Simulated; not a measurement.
# λ, α²F and ρ(T) of Cu-Rh-Cu stack of (111) layers

Question: is the lattice of Cu-Rh-Cu stack of (111) layers stable, and if so, what are its coupling constant and resistivity?

Main program and level: unnamed code; DFT PBEsol, scalar-relativistic, plane waves, PAW; PAW set soft_1.

### 1. Starting point

The cell holds 3 atoms: 2 Cu and 1 Rh. Its edges and angles: a = 2.687 Å, b = 2.687 Å, c = 15.388 Å, α = 90.0°, β = 90.0°, γ = 120.0°. Vacuum lies along c.

### 2. Relaxing cell and atoms

Lattice constant and positions set the bands and the force constants, so the cell is relaxed first.

Contents of input.yaml:

```yaml
crystal:
  lattice:
    - [2.68701, 0.0, 0.0]
    - [-1.3435, 2.32702, 0.0]
    - [0.0, 0.0, 15.38786]
  atoms:
    - { symbol: Cu, position: [0.0, 0.0, 0.35742457] }
    - { symbol: Rh, position: [0.33333333, 0.66666667, 0.5] }
    - { symbol: Cu, position: [0.66666667, 0.33333333, 0.64257543] }
  periodic: [true, true, false]
kpoints:
  mp_grid: { grid: [12, 12, 1] }
hamiltonian:
  xc: pbesol
  pseudopotentials: { kind: paw, paw: { folder: soft_1 }, xc_functional: pbe }
scf:
  occupations: { method: gaussian, width: 0.1 }
output:
  forces: true
  stress: true
  eigenvalues: true
relax:
  adjacent_minimum: "off"
  f_tol: 0.005
  max_steps: 80
  cell: { stress_2d_tol: 0.02 }
```

Command:

```sh
dft run input.yaml --threads 4 --pin off --max-ram 12288MiB --backend cpu --events-out ev --progress --plain --runs-dir out
```

Numbers of over 12 decimals in the logs are rounded to 6 here.

Output:

```text
Warning: crystal.periodic: the lattice vector that does not repeat stood 0.000° off the slab's normal, 15.388 Å along it as the deck builds it. The run solves the slab on a vector along the normal, 32.576 Å long, with every atom where it was (on the deck's vector they left 11.00 Å outside them, and the widest stretch free of ions among them is 2.19 Å). A fractional position that the run reports is one of the run's ce [...]
crystal.periodic: the lattice vector that does not repeat stood 0.000° off the slab's normal, 15.388 Å along it as the deck builds it. The run solves the slab on a vector along the normal, 32.576 Å long, with every atom where it was (on the deck's vector they left 11.00 Å outside them, and the widest stretch free of ions among them is 2.19 Å). A fractional position that the run reports is one of the run's cell, which [...]
Engine: dft, aarch64-unknown-linux-gnu
Pseudopotentials: kind: paw
Pseudopotential: Cu, paw, valence charge 19, recommended cutoff 420 eV (normal), soft_1/Cu.paw
Pseudopotential: Rh, paw, valence charge 17, recommended cutoff 420 eV (normal), soft_1/Rh.paw
Functional definition: PBEsol
  exchange = pbesol_x
  correlation = pbesol_c
Crystal: 3 atoms, lattice volume = 203.687 Å³
Basis set: ecut = 420 eV, 4027 PW (Γ), exchange–correlation on 36×36×450 points (8 copies of the dense FFT grid, shifted against one another)
Bands: 33, of which v1, the nominal top of the filled ones, is band 28 counted from 1 (27 counted from 0)
Symmetry: 12 space group operations
Space group: P-3m1 (ITA 164), of the structure as read, at distance tolerance 5.9e-5 Å
k-points: 19 of 144
Non-local potential: Cu, projectors of the file, l = 0: 3, l = 1: 2, l = 2: 3, l = 3: 1
Non-local potential: Rh, projectors of the file, l = 0: 3, l = 1: 2, l = 2: 2, l = 3: 1
PAW form: soft (Blöchl's): semilocal exchange-correlation on the pseudo side does not see the compensation charge
PAW frozen core: Cu, regenerated for the run's functional, and the local potential with it (the file was generated under x = pbe(κ = 0.804, μ = 0.219515), c = pbe(β = 0.066725))
PAW frozen core: Rh, regenerated for the run's functional, and the local potential with it (the file was generated under x = pbe(κ = 0.804, μ = 0.219515), c = pbe(β = 0.066725))
PAW one-centre angular grid: Cu, 590 points (default); XC on 64 Gauss nodes
PAW one-centre angular grid: Rh, 590 points (default); XC on 64 Gauss nodes
Initial density: superposition of atomic densities (neutral atoms: chi_scale 0, normalization atom)
Initial wavefunctions: pseudopotential atomic-orbital guess
Functional: x = pbesol(κ = 0.804, μ = 0.123457), c = pbesol(β = 0.046)
SCF iter   1: F=—  HF=-19517.646193 eV  |F-HF|=—  |Δ(HF+E_count)|=         —  Δρ=1.40e-1  dr2=3.76e1  ethr=3.10e-3  ⟨swp⟩=15.0  Hψ=4524  notcnv=0
preconditioner: auto → LDOS  [metal: Δε(μ)=0.015 eV  Ē_g=6.168 eV  σ=0.100 eV  W_gap=0.09  n_scr=22 (ndim 8)  ℏωp=14.5 eV  f_vac=0.752  D(μ)=7.95/eV (n_scr^D=26)  β→1.0]
SCF iter   2: F=—  HF=-19523.327810 eV  |F-HF|=—  |Δ(HF+E_count)|=    5.68e0  Δρ=1.47e-1  dr2=4.47e1  ethr=3.10e-3  ⟨swp⟩=4.6  Hψ=2023  notcnv=0  defer=9
SCF iter   3: F=—  HF=-19516.305857 eV  |F-HF|=—  |Δ(HF+E_count)|=    7.02e0  Δρ=7.73e-2  dr2=6.77e0  ethr=3.10e-3  ⟨swp⟩=3.1  Hψ=1588  notcnv=0  defer=18
SCF iter   4: F=—  HF=-19514.558891 eV  |F-HF|=—  |Δ(HF+E_count)|=    1.75e0  Δρ=9.96e-3  dr2=3.37e-1  ethr=3.10e-3  ⟨swp⟩=2.7  Hψ=1593  notcnv=0  defer=17
SCF iter   5: F=—  HF=-19514.546137 eV  |F-HF|=—  |Δ(HF+E_count)|=   1.28e-2  Δρ=3.29e-3  dr2=8.43e-3  ethr=6.13e-4  ⟨swp⟩=2.8  Hψ=1194  notcnv=0  defer=13
SCF iter   6: F=—  HF=-19514.556069 eV  |F-HF|=—  |Δ(HF+E_count)|=   9.93e-3  Δρ=2.21e-3  dr2=1.45e-2  ethr=1.53e-5  ⟨swp⟩=3.4  Hψ=1554  notcnv=0  defer=13
SCF iter   7: F=—  HF=-19514.553987 eV  |F-HF|=—  |Δ(HF+E_count)|=   2.08e-3  Δρ=6.52e-4  dr2=6.81e-4  ethr=1.53e-5  ⟨swp⟩=2.5  Hψ=947  notcnv=0  defer=13
SCF iter   8: F=—  HF=-19514.554007 eV  |F-HF|=—  |Δ(HF+E_count)|=   2.02e-5  Δρ=2.04e-4  dr2=2.27e-4  ethr=1.24e-6  ⟨swp⟩=2.4  Hψ=1084  notcnv=0  defer=13
SCF iter   9: F=—  HF=-19514.554005 eV  |F-HF|=—  |Δ(HF+E_count)|=   2.05e-6  Δρ=8.01e-5  dr2=1.05e-5  ethr=4.12e-7  ⟨swp⟩=2.3  Hψ=954  notcnv=0  defer=13
SCF iter  10: F=—  HF=-19514.553987 eV  |F-HF|=—  |Δ(HF+E_count)|=   1.78e-5  Δρ=2.99e-5  dr2=2.50e-6  ethr=1.91e-8  ⟨swp⟩=3.1  Hψ=1272  notcnv=0  defer=13
SCF iter  11: F=—  HF=-19514.553987 eV  |F-HF|=—  |Δ(HF+E_count)|=   2.08e-7  Δρ=1.08e-5  dr2=2.50e-7  ethr=4.55e-9  ⟨swp⟩=2.0  Hψ=876  notcnv=0  defer=13
iter 12 did not close the SCF: its close was put off until two iterations running show no level that it waits for move by more than its bar (scf_convergence_deferred on its scf_iter line)
SCF iter  12: F=-19514.553987 eV  HF=-19514.553987 eV  |F-HF|=2.13e-9  |Δ(HF+E_count)|=   9.41e-8  Δρ=3.02e-6  dr2=1.19e-8  ethr=1.82e-10  ⟨swp⟩=16.8  Hψ=3703  notcnv=0
iter 13 did not close the SCF: its close was put off until two iterations running show no level that it waits for move by more than its bar (scf_convergence_deferred on its scf_iter line)
SCF iter  13: F=-19514.553987 eV  HF=-19514.553987 eV  |F-HF|=1.77e-8  |Δ(HF+E_count)|=   7.12e-9  Δρ=1.19e-6  dr2=2.42e-9  ethr=2.16e-11  ⟨swp⟩=3.6  Hψ=2238  notcnv=0
SCF iter  14: F=-19514.553987 eV  HF=-19514.553987 eV  |F-HF|=1.75e-10  |Δ(HF+E_count)|=   1.91e-8  Δρ=5.45e-7  dr2=4.70e-10  ethr=4.39e-12  ⟨swp⟩=4.6  Hψ=2468  notcnv=0
SCF 1 converged in 14 iterations: F = -19514.553987 eV  dr2 = 4.70e-10
  greatest PAW one-centre occupation: 1.000 electrons in one spin orbital (limit 2), on the Cu atom at site 2 (counted from 0), in its partial waves of l = 0
relax step   1: F+E_penalty+E_count = -19514.55398680 eV  Δ(F+E_penalty+E_count) = +0.000e0 eV  max|allowed force component| = 6.302e-1 eV/Å  Δτ_max = 0.0000 Å  P = -12.734 N/m  Ω = 203.687 Å³  fix = [c, alpha, beta]  reactions: c +0.000 N/m  (14 SCF iters, dr2 threshold 1.00e-7 eV, accepted)
Crystal: 3 atoms, lattice volume = 188.213 Å³
Basis set: ecut = 420 eV, 3775 PW (Γ), exchange–correlation on 36×36×450 points (8 copies of the dense FFT grid, shifted against one another)
Initial density: handed on by an earlier stage of this run
Initial wavefunctions: those handed on with the density
iter 1 solved again at ethr=1.02e-3 eV; its pass at ethr=3.10e-3 eV (dr2=5.60e-1 eV) is discarded
SCF iter   1: F=—  HF=-19514.903329 eV  |F-HF|=—  |Δ(HF+E_count)|=         —  Δρ=2.18e-2  dr2=5.68e-1  ethr=1.02e-3  ⟨swp⟩=1.7  Hψ=4330  notcnv=0
[...]
Crystal: 3 atoms, lattice volume = 185.598 Å³
Basis set: ecut = 420 eV, 3715 PW (Γ), exchange–correlation on 36×36×450 points (8 copies of the dense FFT grid, shifted against one another)
iter 1 solved again at ethr=1.74e-5 eV; its pass at ethr=3.10e-3 eV (dr2=9.56e-3 eV) is discarded
SCF iter   1: F=—  HF=-19514.841998 eV  |F-HF|=—  |Δ(HF+E_count)|=         —  Δρ=3.43e-3  dr2=1.07e-2  ethr=1.74e-5  ⟨swp⟩=4.2  Hψ=4591  notcnv=0
preconditioner: auto → LDOS  [metal: Δε(μ)=0.069 eV  Ē_g=7.231 eV  σ=0.100 eV  W_gap=0.36  n_scr=22 (ndim 8)  ℏωp=15.2 eV  f_vac=0.757  D(μ)=1.63/eV (n_scr^D=12)  β→1.0]
SCF iter   2: F=—  HF=-19514.842973 eV  |F-HF|=—  |Δ(HF+E_count)|=   9.75e-4  Δρ=4.31e-3  dr2=1.92e-2  ethr=1.74e-5  ⟨swp⟩=2.7  Hψ=1347  notcnv=0
SCF iter   3: F=—  HF=-19514.839481 eV  |F-HF|=—  |Δ(HF+E_count)|=   3.49e-3  Δρ=1.96e-3  dr2=4.55e-3  ethr=1.74e-5  ⟨swp⟩=3.0  Hψ=1443  notcnv=0
SCF iter   4: F=—  HF=-19514.838634 eV  |F-HF|=—  |Δ(HF+E_count)|=   8.47e-4  Δρ=4.03e-4  dr2=1.81e-4  ethr=8.27e-6  ⟨swp⟩=2.8  Hψ=1060  notcnv=0
SCF iter   5: F=—  HF=-19514.838614 eV  |F-HF|=—  |Δ(HF+E_count)|=   2.04e-5  Δρ=8.44e-5  dr2=1.15e-5  ethr=3.29e-7  ⟨swp⟩=3.2  Hψ=1405  notcnv=0
SCF iter   6: F=—  HF=-19514.838620 eV  |F-HF|=—  |Δ(HF+E_count)|=   6.88e-6  Δρ=2.19e-5  dr2=6.91e-7  ethr=2.09e-8  ⟨swp⟩=3.8  Hψ=1536  notcnv=0
SCF iter   7: F=-19514.838623 eV  HF=-19514.838622 eV  |F-HF|=1.99e-7  |Δ(HF+E_count)|=   1.91e-6  Δρ=5.14e-6  dr2=8.42e-8  ethr=5.45e-10  ⟨swp⟩=13.5  Hψ=3854  notcnv=0
SCF 3 converged in 7 iterations: F = -19514.838623 eV  dr2 = 8.42e-8
relax step   3: F+E_penalty+E_count = -19514.83862256 eV  Δ(F+E_penalty+E_count) = -1.383e-2 eV  max|allowed force component| = 5.147e-2 eV/Å  Δτ_max = 0.0381 Å  P = -0.148 N/m  Ω = 185.598 Å³  energy of the carried Pulay correction = +2.455e-3 eV  fix = [c, alpha, beta]  reactions: c -0.000 N/m  (7 SCF iters, dr2 threshold 3.00e-7 eV, accepted)
[...]
relax step   4: F+E_penalty+E_count = -19514.83935634 eV  Δ(F+E_penalty+E_count) = -7.338e-4 eV  max|allowed force component| = 1.679e-3 eV/Å  Δτ_max = 0.0110 Å  P = +0.002 N/m  Ω = 185.069 Å³  energy of the carried Pulay correction = +2.531e-3 eV  fix = [c, alpha, beta]  reactions: c +0.000 N/m  (7 SCF iters, dr2 threshold 1.66e-7 eV, accepted)
Initial wavefunctions: pseudopotential atomic-orbital guess (no wavefunctions were taken with the density)
iter 1 solved again at ethr=8.39e-6 eV; its pass at ethr=3.10e-3 eV (dr2=4.61e-3 eV) is discarded
SCF iter   1: F=—  HF=-19514.836501 eV  |F-HF|=—  |Δ(HF+E_count)|=         —  Δρ=1.19e-4  dr2=6.53e-6  ethr=8.39e-6  ⟨swp⟩=4.2  Hψ=6643  notcnv=0
eigensolver tolerance schedule: the retry pair's looser diagonalisation over-reported the residual by 705.54 of it (diagonalisation noise at an unbounded share of the residual, at the tolerance the schedule requests for it); recorded, not acted on — ethr = c·dr2/N_el stays at c = 1.0e-1
preconditioner: auto → LDOS  [metal: Δε(μ)=0.096 eV  Ē_g=7.249 eV  σ=0.100 eV  W_gap=0.49  n_scr=22 (ndim 8)  ℏωp=15.2 eV  f_vac=0.757  D(μ)=1.56/eV (n_scr^D=12)  β→1.0]
SCF iter   2: F=—  HF=-19514.836594 eV  |F-HF|=—  |Δ(HF+E_count)|=   9.28e-5  Δρ=6.22e-4  dr2=5.31e-4  ethr=1.19e-8  ⟨swp⟩=5.2  Hψ=2216  notcnv=0
SCF iter   3: F=—  HF=-19514.836608 eV  |F-HF|=—  |Δ(HF+E_count)|=   1.37e-5  Δρ=6.65e-4  dr2=4.98e-4  ethr=1.19e-8  ⟨swp⟩=4.3  Hψ=1770  notcnv=0
SCF iter   4: F=—  HF=-19514.836505 eV  |F-HF|=—  |Δ(HF+E_count)|=   1.03e-4  Δρ=1.38e-4  dr2=1.87e-5  ethr=1.19e-8  ⟨swp⟩=4.1  Hψ=1645  notcnv=0
SCF iter   5: F=—  HF=-19514.836513 eV  |F-HF|=—  |Δ(HF+E_count)|=   8.34e-6  Δρ=3.60e-5  dr2=1.57e-6  ethr=1.19e-8  ⟨swp⟩=3.5  Hψ=1497  notcnv=0
SCF iter   6: F=—  HF=-19514.836402 eV  |F-HF|=—  |Δ(HF+E_count)|=   1.11e-4  Δρ=5.96e-6  dr2=3.95e-8  ethr=2.85e-9  ⟨swp⟩=2.6  Hψ=1059  notcnv=0
SCF iter   7: F=—  HF=-19514.836402 eV  |F-HF|=—  |Δ(HF+E_count)|=   5.76e-8  Δρ=1.03e-6  dr2=1.19e-9  ethr=7.18e-11  ⟨swp⟩=4.3  Hψ=1633  notcnv=0
SCF iter   8: F=—  HF=-19514.836402 eV  |F-HF|=—  |Δ(HF+E_count)|=   2.80e-8  Δρ=1.16e-7  dr2=1.55e-11  ethr=2.17e-12  ⟨swp⟩=3.6  Hψ=1374  notcnv=0
SCF iter   9: F=-19514.836402 eV  HF=-19514.836402 eV  |F-HF|=3.20e-10  |Δ(HF+E_count)|=   2.90e-9  Δρ=3.24e-8  dr2=9.72e-13  ethr=1.00e-12  ⟨swp⟩=13.3  Hψ=5079  notcnv=0
SCF 5 converged in 9 iterations: F = -19514.836402 eV  dr2 = 9.72e-13
  Residual-converged pass: ⟨swp⟩=1.1  Hψ=704  notcnv=0  max |occ|·‖R‖ = 7.0e-9 eV (tolerance 1.0e-8 eV)  dr2=9.72e-13  dr2_onsite=3.51e-13  max |Δocc| = 1.0e-12
relax step   5: F+E_penalty+E_count = -19514.83640223 eV  Δ(F+E_penalty+E_count) = +2.954e-3 eV  max|allowed force component| = 1.941e-3 eV/Å  Δτ_max = 0.0000 Å  P = +0.017 N/m  Ω = 185.069 Å³  fix = [c, alpha, beta]  reactions: c +0.000 N/m  stress off target by 1.66e-2 N/m on what of the cell is left free  SCF on the basis re-selected at this cell (its energy is not comparable with the rows above)  (9 SCF iters)
basis re-selected at this cell: Δ(F+E_penalty+E_count) = +2.954e-3 eV, ΔP = +0.015 N/m vs the last step (what re-selecting the basis moved, of the pressure what is left beyond the Pulay correction that the steps carried, after the strain that the cell walked since its last selection, with what the two solves' SCF thresholds leave and, on support functions, any second-order correction that the steps lacked; it is no m [...]
SCF converged after 9 iterations
Free energy (F): -19514.836402 eV
Harris-Foulkes:  -19514.836402 eV  (|F-HF|=3.20e-10)
Internal energy: -19514.828590 eV  (E = F + TS)
E sigma→0 (E₀):  -19514.832496 eV
Entropy (-TS):   -0.007812 eV (-2.604 meV/atom)
Fermi energy:    -5.110618 eV
--- Per-component energies (eV) ---
  E_band       = -2076.079602
  E_kinetic    = 1062.708257
  E_local      = -301946.987330  (includes V_loc(G=0)·N_el)
  E_nonlocal   = 2090.535717
  E_hartree    = 149462.582242
  E_xc         = -336.285097
  E_vxc        = -428.414068  (∫ρ·V_xc dr)
  E_paw        = -7103.031014  (= ΣΔE_a)
  E_vpaw       = -1779.088713  (= ΣTr[D̂ρ^β])
  E_aug_tail   = 0.001926  (compensation charges beyond the density's cutoff)
  E_ewald      = 137254.958102
  E_core_change = 0.688606  (= ΣΔE_core)
  E_smearing   = -0.007812  (= −TS)
  E_closure    = 0.000000  (closes the sum)
  Σ components = -19514.836402   (vs F -19514.836402, Δ=0.00e0)
--- Forces (eV/Å), atoms counted from 1 ---
  atom   1  Cu     0.00000000     0.00000000    -0.00194051
  atom   2  Rh     0.00000000    -0.00000000     0.00000000
  atom   3  Cu    -0.00000000    -0.00000000     0.00194051
  max |Σ_I F_I| component: 1.85e-17 eV/Å
--- 2D stress c σ (N/m, compression-positive) ---
        0.016604       0.000000       0.000000
        0.000000       0.016604       0.000000
        0.000000       0.000000       0.000000
  P = ½ c Tr σ = 0.0166 N/m
--- Band table (eV; the first three rows and the last of 19) ---
  k-point 0: bands = [... 24 lower, -6.7093, -6.6424, -6.6424, -6.1423, -4.9078, -4.9078, -4.7965, -0.3243, ... 1 higher]
  k-point 1: bands = [... 24 lower, -6.7895, -6.7540, -6.6216, -5.7414, -5.5564, -4.9453, -3.7934, -0.1264, ... 1 higher]
  k-point 2: bands = [... 24 lower, -7.0675, -6.8355, -6.5122, -5.9003, -5.0442, -4.9196, -2.5580, 0.4627, ... 1 higher]
  k-point 18: bands = [... 24 lower, -6.2860, -6.2860, -5.2766, 0.0844, 0.3045, 0.3045, 0.6572, 2.0297, ... 1 higher]
--- Relaxed structure (4 steps of the walk, 4 accepted, 1 SCFs on fresh bases) ---
  F+E_penalty+E_count = -19514.83640223 eV   max|allowed force component| = 1.941e-3 eV/Å   (the final SCF, on the basis selected at the relaxed cell)
  cell:  # Å, volume = 185.0692 Å³
    - [2.561266, -2.7516593988780227e-6, 0]
    - [-1.280631, 2.218123, 0]
    - [0, 0, 32.575723]
  atoms:
    - { symbol: Cu, position: [0, 0, 0.170085] }
    - { symbol: Rh, position: [0.333333, 0.666667, 0.236186] }
    - { symbol: Cu, position: [0.666667, 0.333333, 0.302287] }
```

The job ended after 11 s (4 threads of Arm Neoverse V2, shared host; peak memory 0.57 GiB).

Relaxation path:

| step | energy less that of the first step (eV) | largest force component (eV/Å) | volume (Å³) |
| --- | --- | --- | --- |
| 1 | 0.0000 | 0.6302 | 203.69 |
| 2 | -0.2708 | 0.2141 | 188.21 |
| 3 | -0.2846 | 0.0515 | 185.60 |
| 4 | -0.2854 | 0.0017 | 185.07 |
| 5* | -0.2824 | 0.0019 | 185.07 |

Relaxation steps marked * repeat the geometry before them on a plane-wave basis chosen anew for their cell, so energy and pressure can jump there.

Forces are held to the 12 operations that the run works with; a distortion that breaks them can't arise in this run.

| cell as run | before | after | change |
| --- | --- | --- | --- |
| a (Å) | 2.687 | 2.561 | -4.7 % |
| b (Å) | 2.687 | 2.561 | -4.7 % |

The atoms that moved most (Å, along periodic axes as changes of fractional coordinates times the final cell, across vacuum about the mean position):

| atom | dx | dy | dz | length |
| --- | --- | --- | --- | --- |
| Cu3 | 0.000 | 0.000 | -0.041 | 0.041 |
| Cu1 | 0.000 | 0.000 | 0.041 | 0.041 |

Final coordinates:

```xyz
3
Lattice="2.5613 0.0000 0.0000 -1.2806 2.2181 0.0000 0.0000 0.0000 32.5757" Properties=species:S:1:pos:R:3
Cu    0.0000    0.0000    5.5407
Rh    0.0000    1.4787    7.6939
Cu    1.2806    0.7394    9.8472
```

This step gave:

| Item | Value |
| --- | --- |
| metallic on mesh | yes |
| gap on the k-mesh | 0 eV |

The relaxation ends with a largest force component of 0.0019 eV/Å.

### 3. Tight relaxation

Residual forces and stress shift phonon frequencies, so the cell is relaxed again, with tight thresholds and the mesh and smearing of this input.

input.yaml, the sections that differ from step 2:

```yaml
crystal:
  lattice:
    - [2.5612659875, -2.7517e-06, 0.0]
    - [-1.2806306107, 2.2181227868, 0.0]
    - [0.0, 0.0, 32.5757230251]
  atoms:
    - { symbol: Cu, position: [0.0, 0.0, 0.1700853836] }
    - { symbol: Rh, position: [0.3333333333, 0.6666666667, 0.2361860086] }
    - { symbol: Cu, position: [0.6666666667, 0.3333333333, 0.3022866336] }
  periodic: [true, true, false]
scf:
  occupations: { method: methfessel_paxton, width: 0.2 }
relax:
  adjacent_minimum: "off"
  f_tol: 0.001
  max_steps: 60
  cell: { stress_2d_tol: 0.002 }
# kpoints, hamiltonian, output: as in step 2
```

Output:

```text
[the first part of the log is left out]
  E_paw        = -7103.085398  (= ΣΔE_a)
  E_vpaw       = -1779.186147  (= ΣTr[D̂ρ^β])
  E_aug_tail   = 0.001924  (compensation charges beyond the density's cutoff)
  E_ewald      = 137264.280338
  E_core_change = 0.688606  (= ΣΔE_core)
  E_smearing   = 0.011451  (= −TS)
  E_closure    = -0.000000  (closes the sum)
  Σ components = -19514.826728   (vs F -19514.826728, Δ=0.00e0)
--- Forces (eV/Å), atoms counted from 1 ---
  atom   1  Cu     0.00000000     0.00000000    -0.00006120
[...]
0.000000       0.001084       0.000000
        0.000000       0.000000       0.000000
  P = ½ c Tr σ = 0.0011 N/m
--- Band table (eV; the first three rows and the last of 19) ---
[...]
--- Relaxed structure (3 steps of the walk, 3 accepted, 1 SCFs on fresh bases) ---
[...]
cell:  # Å, volume = 185.0507 Å³
    - [2.561139, -2.7515676459139637e-6, 0]
    - [-1.280567, 2.218012, 0]
    - [0, 0, 32.5757230251]
  atoms:
    - { symbol: Cu, position: [0, 0, 0.170078] }
    - { symbol: Rh, position: [0.333333, 0.666667, 0.236186] }
    - { symbol: Cu, position: [0.666667, 0.333333, 0.302294] }
```

It took 9 s on 4 threads; peak memory 0.57 GiB; 34 s of CPU time.

Little changed from the start: no atom moved by 0.005 Å and no cell edge by 0.1 %.

[end of part 1 of 4]

[Logs are printed without paths, hosts, clocks, repeated set-up lines and the standing remarks that a program may print on its own settings, such as how far it seeks lower states.]

[Hosts, paths, dates, database ids (printed as entryN), source tags and the programs' standing remarks are cut or masked in the printed files.]
